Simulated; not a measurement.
## 1T-SbSeBr bilayer (AA) in a perpendicular field

What dipole does a perpendicular field induce in the 1T-SbSeBr bilayer (AA), and does the gap follow? A positive field points along +c.

Method: plane-wave DFT, PBE-D3(BJ), built-in PAW, in the first sound run; inputs show where later runs differ.

**1. The starting structure**

The cell holds 6 atoms: 2 Br, 2 Sb and 2 Se. Its edges and angles: a = 4.120 Å, b = 4.120 Å, c = 48.964 Å, α = 90.0°, β = 90.0°, γ = 120.0°. Regions: layer 1: 1T-SbSeBr, 3 atoms (1 Br, 1 Sb and 1 Se); layer 2: 1T-SbSeBr, 3 atoms (1 Br, 1 Sb and 1 Se). Vacuum lies along c.

As a file:

```cif
data_structure
_symmetry_space_group_name_H-M 'P 1'
_symmetry_Int_Tables_number 1
_cell_length_a 4.1200
_cell_length_b 4.1200
_cell_length_c 48.9638
_cell_angle_alpha 90.000
_cell_angle_beta 90.000
_cell_angle_gamma 120.000
_cell_volume 719.78
loop_
_atom_site_label
_atom_site_type_symbol
_atom_site_fract_x
_atom_site_fract_y
_atom_site_fract_z
_atom_site_occupancy
Br1 Br 0.66667 0.33333 0.40847 1
Sb2 Sb 0.00000 0.00000 0.43937 1
Se3 Se 0.33333 0.66667 0.46783 1
Br4 Br 0.66667 0.33333 0.53217 1
Sb5 Sb 0.00000 0.00000 0.56307 1
Se6 Se 0.33333 0.66667 0.59153 1
```

**2. Relaxation**

The starting cell is a guess, so the in-plane lattice and the atoms are relaxed first, with the slab cut off from its images along the normal.

Contents of input.yaml:

```yaml
crystal:
  lattice:
    - [4.12, 0.0, 0.0]
    - [-2.06, 3.5680246636, 0.0]
    - [0.0, 0.0, 48.9638012682]
  atoms:
    - { symbol: Br, position: [0.6666666667, 0.3333333333, 0.4084650187] }
    - { symbol: Sb, position: [0.0, 0.0, 0.4393727366] }
    - { symbol: Se, position: [0.3333333333, 0.6666666667, 0.4678333798] }
    - { symbol: Br, position: [0.6666666667, 0.3333333333, 0.5321666202] }
    - { symbol: Sb, position: [0.0, 0.0, 0.5630743381] }
    - { symbol: Se, position: [0.3333333333, 0.6666666667, 0.5915349813] }
  periodic: [true, true, false]
kpoints:
  mp_grid: { grid: [12, 12, 1] }
hamiltonian:
  xc: pbe
  dispersion: d3bj
scf:
  occupations: { method: fermi_dirac, width: 0.05 }
  convergence: { dr2_threshold: 1.0e-09 }
relax:
  f_tol: 0.004
  max_steps: 90
  cell: {}
output:
  write_potential: true
  write_density: true
  volumetric_format: npy
```

On the command line:

```sh
$ dft run input.yaml --threads 4 --pin off --max-ram 6144MiB --backend cpu --events-out ev --progress --plain --runs-dir out
```

Numbers of over 12 decimals in the logs are rounded to 6 here.

The program printed:

```text
Warning: relax.cell: scf.convergence.dr2_threshold = 1e-9 eV is looser than the 1.66840106926e-10 eV advised for a relaxation that steers and ends on the stress (1e-10 eV for each atom of the cell: 6, times the square of relax.cell.stress_2d_tol = 0.05 N/m over 19.0 Å (the atoms' height at the walk's start and 5 Å past either face), 2.637e-2 GPa, over a crystal's default 0.05). What an SCF threshold leaves in a stress goes as its square root, and in the free energy as the threshold itself, and one threshold admits the most on a small cell: [figures from the program's tests cut] Set scf.convergence.dr2_threshold to 1.66840106926e-10 eV or tighter. [rest of the remark cut]
Engine: dft, x86_64-unknown-linux-gnu
Pseudopotentials: kind: paw
Pseudopotential: Br, paw, valence charge 7, recommended cutoff 420 eV (normal), Br.paw
Pseudopotential: Sb, paw, valence charge 15, recommended cutoff 420 eV (normal), Sb.paw
Pseudopotential: Se, paw, valence charge 16, recommended cutoff 420 eV (normal), Se.paw
Functional definition: PBE
  parameter kappa = 0.804
  parameter beta = 0.066725
  exchange = pbe_x(kappa = kappa, mu = beta*pi^2/3)
  correlation = pbe_c(beta = beta)
Crystal: 6 atoms, lattice volume = 719.781 Å³
Basis set: ecut = 420 eV, 13927 PW (Γ), exchange–correlation on 60×60×720 points (8 copies of the dense FFT grid, shifted against one another)
Bands: 46, of which v1, the nominal top of the filled ones, is band 38 counted from 1 (37 counted from 0)
Symmetry: 6 space group operations
Space group: P3m1 (ITA 156), of the structure as read, at distance tolerance 9.0e-5 Å
k-points: 19 of 144 (time reversal used)
Non-local potential: Br, projectors of the file, l = 0: 2, l = 1: 2, l = 2: 2
Non-local potential: Sb, projectors of the file, l = 0: 2, l = 1: 2, l = 2: 2, l = 3: 2
Non-local potential: Se, projectors of the file, l = 0: 2, l = 1: 2, l = 2: 3, l = 3: 1
PAW form: soft (Blöchl's): semilocal exchange-correlation on the pseudo side does not see the compensation charge
PAW one-centre angular grid: Br, 110 points (default); XC on 64 Gauss nodes
PAW one-centre angular grid: Sb, 590 points (default); XC on 64 Gauss nodes
PAW one-centre angular grid: Se, 590 points (default); XC on 64 Gauss nodes
Initial density: superposition of atomic densities (neutral atoms: chi_scale 0, normalization atom), corrected by the library's trained network
Initial wavefunctions: pseudopotential atomic-orbital guess
Functional: x = pbe(κ = 0.804, μ = 0.219515), c = pbe(β = 0.066725)
SCF iter   1: F=—  HF=-29477.040549 eV  |F-HF|=—  |Δ(HF+E_count)|=         —  Δρ=9.03e-4  dr2=1.25e-2  ethr=1.77e-3  ⟨swp⟩=19.1  Hψ=5813  notcnv=0  defer=1
preconditioner: auto → Resta (q_TF=auto, 1.876 Å⁻¹)  ε∞=1.7  [insulator: Δε(μ)=0.363 eV  Ē_g=9.601 eV  σ=0.050 eV  W_gap=0.93  n_scr=94 (ndim 8)  ℏωp=8.3 eV  f_vac=0.745  D(μ)=0.03/eV (n_scr^D=0)  ε∞_Penn≈1.7  vacuum switching on, ρ_ref=6.7e-3 e/Å³]
SCF iter   2: F=—  HF=-29477.041368 eV  |F-HF|=—  |Δ(HF+E_count)|=   8.19e-4  Δρ=6.87e-4  dr2=3.29e-2  ethr=1.64e-5  ⟨swp⟩=3.8  Hψ=2103  notcnv=0  defer=39
SCF iter   3: F=—  HF=-29477.039332 eV  |F-HF|=—  |Δ(HF+E_count)|=   2.04e-3  Δρ=4.44e-4  dr2=7.17e-3  ethr=1.64e-5  ⟨swp⟩=2.3  Hψ=1145  notcnv=0  defer=39
SCF iter   4: F=—  HF=-29477.039253 eV  |F-HF|=—  |Δ(HF+E_count)|=   7.82e-5  Δρ=1.75e-4  dr2=5.50e-4  ethr=9.44e-6  ⟨swp⟩=1.8  Hψ=1035  notcnv=0  defer=39
SCF iter   5: F=—  HF=-29477.039450 eV  |F-HF|=—  |Δ(HF+E_count)|=   1.97e-4  Δρ=8.68e-5  dr2=4.21e-4  ethr=7.24e-7  ⟨swp⟩=3.2  Hψ=1280  notcnv=0  defer=39
SCF iter   6: F=—  HF=-29477.039428 eV  |F-HF|=—  |Δ(HF+E_count)|=   2.22e-5  Δρ=3.10e-5  dr2=9.54e-6  ethr=5.53e-7  ⟨swp⟩=2.2  Hψ=976  notcnv=0  defer=39
SCF iter   7: F=—  HF=-29477.039429 eV  |F-HF|=—  |Δ(HF+E_count)|=   8.96e-7  Δρ=1.42e-5  dr2=1.34e-6  ethr=1.26e-8  ⟨swp⟩=3.0  Hψ=1479  notcnv=0  defer=39
SCF iter   8: F=—  HF=-29477.039459 eV  |F-HF|=—  |Δ(HF+E_count)|=   2.99e-5  Δρ=3.24e-6  dr2=8.44e-8  ethr=1.77e-9  ⟨swp⟩=3.0  Hψ=1584  notcnv=0  defer=39
SCF iter   9: F=—  HF=-29477.039459 eV  |F-HF|=—  |Δ(HF+E_count)|=   1.56e-7  Δρ=1.10e-6  dr2=7.23e-9  ethr=1.11e-10  ⟨swp⟩=2.8  Hψ=1513  notcnv=0  defer=39
SCF iter  10: F=-29477.039459 eV  HF=-29477.039459 eV  |F-HF|=5.74e-9  |Δ(HF+E_count)|=   5.87e-8  Δρ=3.20e-7  dr2=8.33e-10  ethr=1.32e-12  ⟨swp⟩=9.5  Hψ=6924  notcnv=0
SCF 1 converged in 10 iterations: F = -29477.039459 eV  dr2 = 8.33e-10
  greatest PAW one-centre occupation: 1.000 electrons in one spin orbital (limit 2), on the Se atom at site 2 (counted from 0), in its partial waves of l = 2
relax step   1: F+E_penalty+E_count = -29477.03945913 eV  Δ(F+E_penalty+E_count) = +0.000e0 eV  max|allowed force component| = 1.715e0 eV/Å  Δτ_max = 0.0000 Å  P = +4.618 N/m  Ω = 719.781 Å³  fix = [c, alpha, beta]  reactions: c +0.000 N/m  (10 SCF iters, accepted)
Crystal: 6 atoms, lattice volume = 724.744 Å³
Basis set: ecut = 420 eV, 13975 PW (Γ), exchange–correlation on 60×60×720 points (8 copies of the dense FFT grid, shifted against one another)
Initial density: handed on by an earlier stage of this run
Initial wavefunctions: those handed on with the density
iter 1 solved again at ethr=6.70e-4 eV; its pass at ethr=3.10e-3 eV (dr2=5.10e-1 eV) is discarded
SCF iter   1: F=—  HF=-29477.697929 eV  |F-HF|=—  |Δ(HF+E_count)|=         —  Δρ=2.95e-3  dr2=5.72e-1  ethr=6.70e-4  ⟨swp⟩=2.0  Hψ=4732  notcnv=0
eigensolver tolerance schedule calibrated: the retry pair's looser diagonalisation under-reported the residual by θ = 0.11 (0.16/decade); ethr = c·dr2/N_el runs at the constant in force after the calibration composes with the one it found (an armed cap, an earlier calibration), c = 3.7e-2
preconditioner: auto → Resta (q_TF=auto, 1.874 Å⁻¹)  ε∞=1.8  [insulator: Δε(μ)=0.782 eV  Ē_g=9.212 eV  σ=0.050 eV  W_gap=1.00  n_scr=94 (ndim 8)  ℏωp=8.3 eV  f_vac=0.739  D(μ)=0.00/eV (n_scr^D=0)  ε∞_Penn≈1.8  vacuum switching on, ρ_ref=6.2e-3 e/Å³]
SCF iter   2: F=—  HF=-29477.897774 eV  |F-HF|=—  |Δ(HF+E_count)|=   2.00e-1  Δρ=5.95e-3  dr2=3.69e0  ethr=2.77e-4  ⟨swp⟩=5.7  Hψ=2879  notcnv=0  defer=32  recentre
preconditioner: auto → LDOS  [metal: Δε(μ)=0.078 eV  Ē_g=8.986 eV  σ=0.050 eV  W_gap=0.34  n_scr=94 (ndim 8)  ℏωp=8.3 eV  f_vac=0.739  D(μ)=0.77/eV (n_scr^D=6)  β→1.0]
SCF iter   3: F=—  HF=-29477.651443 eV  |F-HF|=—  |Δ(HF+E_count)|=   2.46e-1  Δρ=1.70e-3  dr2=1.65e-1  ethr=2.77e-4  ⟨swp⟩=5.6  Hψ=1969  notcnv=0  defer=32
SCF iter   4: F=—  HF=-29477.636392 eV  |F-HF|=—  |Δ(HF+E_count)|=   1.51e-2  Δρ=4.41e-4  dr2=6.41e-3  ethr=7.99e-5  ⟨swp⟩=2.4  Hψ=1267  notcnv=0  defer=35
[...]
SCF 3 converged in 14 iterations: F = -29477.721897 eV  dr2 = 4.53e-11
relax step   3: F+E_penalty+E_count = -29477.72189675 eV  Δ(F+E_penalty+E_count) = -8.611e-2 eV  max|allowed force component| = 1.517e-1 eV/Å  Δτ_max = 0.1805 Å  P = -1.015 N/m  Ω = 698.682 Å³  energy of the carried Pulay correction = +6.704e-4 eV  fix = [c, alpha, beta]  reactions: c -0.000 N/m  (14 SCF iters, accepted)
[...]
relax step   4: F+E_penalty+E_count = -29477.73386136 eV  Δ(F+E_penalty+E_count) = -1.196e-2 eV  max|allowed force component| = 4.706e-2 eV/Å  Δτ_max = 0.0809 Å  P = -0.264 N/m  Ω = 685.689 Å³  energy of the carried Pulay correction = +1.093e-3 eV  fix = [c, alpha, beta]  reactions: c -0.000 N/m  (12 SCF iters, accepted)
[...]
relax step   5: F+E_penalty+E_count = -29477.73460955 eV  Δ(F+E_penalty+E_count) = -7.482e-4 eV  max|allowed force component| = 1.111e-2 eV/Å  Δτ_max = 0.0164 Å  P = +0.025 N/m  Ω = 683.870 Å³  energy of the carried Pulay correction = +1.153e-3 eV  fix = [c, alpha, beta]  reactions: c +0.000 N/m  (10 SCF iters, accepted)
[...]
relax step   6: F+E_penalty+E_count = -29477.73463398 eV  Δ(F+E_penalty+E_count) = -2.443e-5 eV  max|allowed force component| = 2.729e-4 eV/Å  Δτ_max = 0.0028 Å  P = -0.001 N/m  Ω = 683.853 Å³  energy of the carried Pulay correction = +1.154e-3 eV  fix = [c, alpha, beta]  reactions: c -0.000 N/m  (8 SCF iters, accepted)
Basis set: ecut = 420 eV, 13447 PW (Γ), exchange–correlation on 54×54×720 points (8 copies of the dense FFT grid, shifted against one another)
Initial wavefunctions: pseudopotential atomic-orbital guess (no wavefunctions were taken with the density)
iter 1 solved again at ethr=1.34e-6 eV; its pass at ethr=3.10e-3 eV (dr2=1.02e-3 eV) is discarded
SCF iter   1: F=—  HF=-29477.733450 eV  |F-HF|=—  |Δ(HF+E_count)|=         —  Δρ=1.90e-5  dr2=3.37e-7  ethr=1.34e-6  ⟨swp⟩=5.7  Hψ=8953  notcnv=0
eigensolver tolerance schedule: the retry pair's looser diagonalisation over-reported the residual by 3007.99 of it (diagonalisation noise at an unbounded share of the residual, at the tolerance the schedule requests for it); recorded, not acted on — ethr = c·dr2/N_el stays at c = 1.0e-1
preconditioner: auto → Resta (q_TF=auto, 1.892 Å⁻¹)  ε∞=1.9  [insulator: Δε(μ)=0.867 eV  Ē_g=9.113 eV  σ=0.050 eV  W_gap=1.00  n_scr=82 (ndim 8)  ℏωp=8.5 eV  f_vac=0.728  D(μ)=0.00/eV (n_scr^D=0)  ε∞_Penn≈1.9  vacuum switching on, ρ_ref=6.0e-3 e/Å³]
SCF iter   2: F=—  HF=-29477.733510 eV  |F-HF|=—  |Δ(HF+E_count)|=   6.02e-5  Δρ=1.00e-5  dr2=1.78e-7  ethr=4.44e-10  ⟨swp⟩=4.7  Hψ=2596  notcnv=0
SCF iter   3: F=—  HF=-29477.733510 eV  |F-HF|=—  |Δ(HF+E_count)|=   3.28e-7  Δρ=4.76e-6  dr2=5.35e-7  ethr=2.34e-10  ⟨swp⟩=3.3  Hψ=1698  notcnv=0  recentre
SCF iter   4: F=—  HF=-29477.733510 eV  |F-HF|=—  |Δ(HF+E_count)|=   1.18e-8  Δρ=2.49e-6  dr2=1.92e-7  ethr=2.34e-10  ⟨swp⟩=2.1  Hψ=1024  notcnv=0
SCF iter   5: F=—  HF=-29477.733510 eV  |F-HF|=—  |Δ(HF+E_count)|=   1.59e-9  Δρ=9.71e-7  dr2=2.68e-9  ethr=2.34e-10  ⟨swp⟩=1.5  Hψ=912  notcnv=0
SCF iter   6: F=—  HF=-29477.733510 eV  |F-HF|=—  |Δ(HF+E_count)|=   4.95e-9  Δρ=4.39e-7  dr2=1.01e-8  ethr=1.32e-12  ⟨swp⟩=17.4  Hψ=7101  notcnv=0
SCF iter   7: F=-29477.733510 eV  HF=-29477.733510 eV  |F-HF|=1.38e-10  |Δ(HF+E_count)|=  7.79e-10  Δρ=1.67e-7  dr2=3.00e-10  ethr=1.32e-12  ⟨swp⟩=8.0  Hψ=5089  notcnv=0
SCF 7 converged in 7 iterations: F = -29477.733510 eV  dr2 = 3.00e-10
relax step   7: F+E_penalty+E_count = -29477.73351041 eV  Δ(F+E_penalty+E_count) = +1.124e-3 eV  max|allowed force component| = 3.161e-4 eV/Å  Δτ_max = 0.0000 Å  P = -0.001 N/m  Ω = 683.853 Å³  fix = [c, alpha, beta]  reactions: c -0.000 N/m  stress off target by 1.23e-3 N/m on what of the cell is left free  SCF on the basis re-selected at this cell (its energy is not comparable with the rows above)  (7 SCF iters)
basis re-selected at this cell: Δ(F+E_penalty+E_count) = +1.124e-3 eV, ΔP = +0.000 N/m vs the last step (what re-selecting the basis moved, of the pressure what is left beyond the Pulay correction that the steps carried, after the strain that the cell walked since its last selection, with what the two solves' SCF thresholds leave and, on support functions, any second-order correction that the steps lacked; it is no measure of the basis error at this ecutwfc). The dense FFT grid was sized anew with the basis: this SCF ran on 27×27×360 points, the steps before it on 30×30×360, so part of this shift can come from that change (see relax.cell in the input reference). [rest of the remark cut]
WARN: The output density's exchange-correlation potential varies sharply where the density is thin. Do not read a vacuum level from v_tot or v_xc, or from such a field of the output density. On a cell that repeats whose density bears no net charge and no dipole along the vacuum's axis use v_es (v_loc + v_h of the components); under efield.dipole_correction with no amplitude use v_es + v_field, which holds any externa [...]
SCF converged after 7 iterations
Free energy (F): -29477.733510 eV
Harris-Foulkes:  -29477.733510 eV  (|F-HF|=1.38e-10)
Internal energy: -29477.733501 eV  (E = F + TS)
E sigma→0 (E₀):  -29477.733506 eV
Entropy (-TS):   -0.000009 eV (-0.001 meV/atom)
Fermi energy:    -5.141523 eV
--- Per-component energies (eV) ---
  E_band       = -2167.150354
  E_kinetic    = 912.932818
  E_local      = -319191.530351  (includes V_loc(G=0)·N_el)
  E_nonlocal   = -329.251283
  E_hartree    = 158799.901726
  E_xc         = -1012.482744
  E_vxc        = -593.191488  (∫ρ·V_xc dr)
  E_paw        = -17462.079706  (= ΣΔE_a)
  E_vpaw       = -565.908904  (= ΣTr[D̂ρ^β])
  E_aug_tail   = -0.001202  (compensation charges beyond the density's cutoff)
  E_ewald      = 148806.479642
  E_disp       = -1.702400  (pairwise vdW)
  E_smearing   = -0.000009  (= −TS)
  E_closure    = -0.000000  (closes the sum)
  Σ components = -29477.733510   (vs F -29477.733510, Δ=0.00e0)
--- Forces (eV/Å), atoms counted from 1 ---
  atom   1  Br    -0.00000000    -0.00000000    -0.00029444
  atom   2  Sb    -0.00000000    -0.00000000    -0.00004192
  atom   3  Se     0.00000000     0.00000000     0.00002874
  atom   4  Br    -0.00000000    -0.00000000    -0.00004341
  atom   5  Sb    -0.00000000    -0.00000000     0.00003726
  atom   6  Se     0.00000000     0.00000000     0.00031654
  max |Σ_I F_I| component: 2.77e-6 eV/Å
--- 2D stress c σ (N/m, compression-positive) ---
       -0.001233       0.000000      -0.000000
        0.000000      -0.001233      -0.000000
       -0.000000      -0.000000      -0.000000
  P = ½ c Tr σ = -0.0012 N/m
--- Band table (eV; the first three rows and the last of 19) ---
  k-point 0: bands = [... 34 lower, -6.8633, -6.8633, -6.7117, -5.8923, -4.7710, -4.3535, -3.7576, -3.7576, ... 4 higher]
  k-point 1: bands = [... 34 lower, -7.1246, -6.8547, -6.3451, -5.7079, -4.5314, -4.0617, -3.7365, -3.6439, ... 4 higher]
  k-point 2: bands = [... 34 lower, -7.2360, -6.8838, -6.1972, -5.6781, -4.2685, -3.7180, -3.3810, -3.3787, ... 4 higher]
  k-point 18: bands = [... 34 lower, -7.5294, -7.2996, -6.7137, -6.0733, -3.4050, -2.8980, -2.5900, -2.2249, ... 4 higher]
  the weakly bound empty levels are not read free of the cell's end (no_gap_told)
--- Relaxed structure (6 steps of the walk, 6 accepted, 1 SCFs on fresh bases) ---
  F+E_penalty+E_count = -29477.73351041 eV   max|allowed force component| = 3.161e-4 eV/Å   (the final SCF, on the basis selected at the relaxed cell)
  cell:  # Å, volume = 683.8529 Å³
    - [4.015859, 0, 0]
    - [-2.007930, 3.477836, 0]
    - [0, 0, 48.9638012682]
  atoms:
    - { symbol: Br, position: [0.666667, 0.333333, 0.399101] }
    - { symbol: Sb, position: [-2.574805088223113e-18, 0, 0.437909] }
    - { symbol: Se, position: [0.333333, 0.666667, 0.469556] }
    - { symbol: Br, position: [0.666667, 0.333333, 0.528897] }
    - { symbol: Sb, position: [8.115130240003744e-18, 0, 0.567687] }
    - { symbol: Se, position: [0.333333, 0.666667, 0.599297] }
```

Run time: 61 s. Hardware: 4 threads of Intel Xeon 6975P-C (Granite Rapids), shared host; peak memory 1.6 GiB.

The steps of the relaxation:

| step | energy less that of the first step (eV) | largest force component (eV/Å) | volume (Å³) |
| --- | --- | --- | --- |
| 1 | 0.0000 | 1.7151 | 719.78 |
| 2 | -0.5963 | 0.3654 | 724.74 |
| 3 | -0.6824 | 0.1517 | 698.68 |
| 4 | -0.6944 | 0.0471 | 685.69 |
| 5 | -0.6952 | 0.0111 | 683.87 |
| 6 | -0.6952 | 0.0003 | 683.85 |
| 7* | -0.6941 | 0.0003 | 683.85 |

Relaxation steps marked * repeat the geometry before them on a plane-wave basis chosen anew for their cell, so energy and pressure can jump there.

The run keeps the 6 symmetry operations that it works with, so distortions that break them were not tested.

| cell as run | before | after | change |
| --- | --- | --- | --- |
| a (Å) | 4.120 | 4.016 | -2.5 % |
| b (Å) | 4.120 | 4.016 | -2.5 % |

The atoms that moved most (Å, along periodic axes as changes of fractional coordinates times the final cell, across vacuum about the mean position):

| atom | dx | dy | dz | length |
| --- | --- | --- | --- | --- |
| Br1 | 0.000 | 0.000 | -0.459 | 0.459 |
| Se6 | 0.000 | 0.000 | 0.380 | 0.380 |
| Sb5 | 0.000 | 0.000 | 0.226 | 0.226 |
| Br4 | 0.000 | 0.000 | -0.160 | 0.160 |
| Se3 | 0.000 | 0.000 | 0.084 | 0.084 |
| Sb2 | 0.000 | 0.000 | -0.072 | 0.072 |

Final coordinates:

```cif
data_structure
_symmetry_space_group_name_H-M 'P 1'
_symmetry_Int_Tables_number 1
_cell_length_a 4.0159
_cell_length_b 4.0159
_cell_length_c 48.9638
_cell_angle_alpha 90.000
_cell_angle_beta 90.000
_cell_angle_gamma 120.000
_cell_volume 683.85
loop_
_atom_site_label
_atom_site_type_symbol
_atom_site_fract_x
_atom_site_fract_y
_atom_site_fract_z
_atom_site_occupancy
Br1 Br 0.66667 0.33333 0.39910 1
Sb2 Sb 0.00000 0.00000 0.43791 1
Se3 Se 0.33333 0.66667 0.46956 1
Br4 Br 0.66667 0.33333 0.52890 1
Sb5 Sb 0.00000 0.00000 0.56769 1
Se6 Se 0.33333 0.66667 0.59930 1
```

The lattice constant a goes from 4.120 to 4.016 Å.

[end of part 1 of 3]

[Logs are printed without paths, hosts, clocks, repeated set-up lines and the standing remarks that a program may print on its own settings, such as how far it seeks lower states.]

[Hosts, paths, dates, database ids (printed as entryN), source tags and the programs' standing remarks are cut or masked in the printed files.]

[Maps of the electrostatic potential energy from the program leave out the sawtooth potential of an applied field or a dipole correction, so their vacuum need not be flat; planar profiles and work functions include it.]
